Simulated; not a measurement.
Some values are withheld and marked by numbers in brackets.

## How Cu(111) screens a field

The cell holds 6 atoms: 6 Cu. Cell: a = 2.553 Å, b = 2.553 Å, c = 28.421 Å, α = 90.0°, β = 90.0°, γ = 60.0°. Vacuum lies along c.

| Quantity | Value |
| --- | --- |
| method | plane-wave DFT, PBE, built-in PAW (and 1 further level or step) |
| program | unnamed code |
| settings of one run | cutoff 420 eV, 24×24×1 k-mesh, Fermi-Dirac occupations, smearing width 0.1 eV, metal Cu, face 111, 6 layers |
| cost | 10 runs, 6.4 min in all on 4 threads of Arm Neoverse V1, shared host (the runs of this entry) |
| notes | The program’s warnings: xc potential rough in thin density. The atoms are held at bulk positions with the tabulated experimental lattice constant. |
| work function | 4.81 eV |
| image plane, upper face | [1] |
| induced electrons on the upper face over ε₀E | -1.000 |
| equivalent conductor thickness p/(ε₀AE) | 13.6 Å |
| inner field over outer field | -0.00100 |

**Question.** What are the withheld values?

[1] image plane, upper face (Cu(111)): 1.59 Å. The induced charge has its centre 1.59 Å outside the outermost atoms; this is the plane from which a capacitor's gap or an image potential counts.

[Hosts, paths, dates, database ids (printed as entryN), source tags and the programs' standing remarks are cut or masked in the printed files.]

[Maps of the electrostatic potential energy from the program leave out the sawtooth potential of an applied field or a dipole correction, so their vacuum need not be flat; planar profiles and work functions include it.]
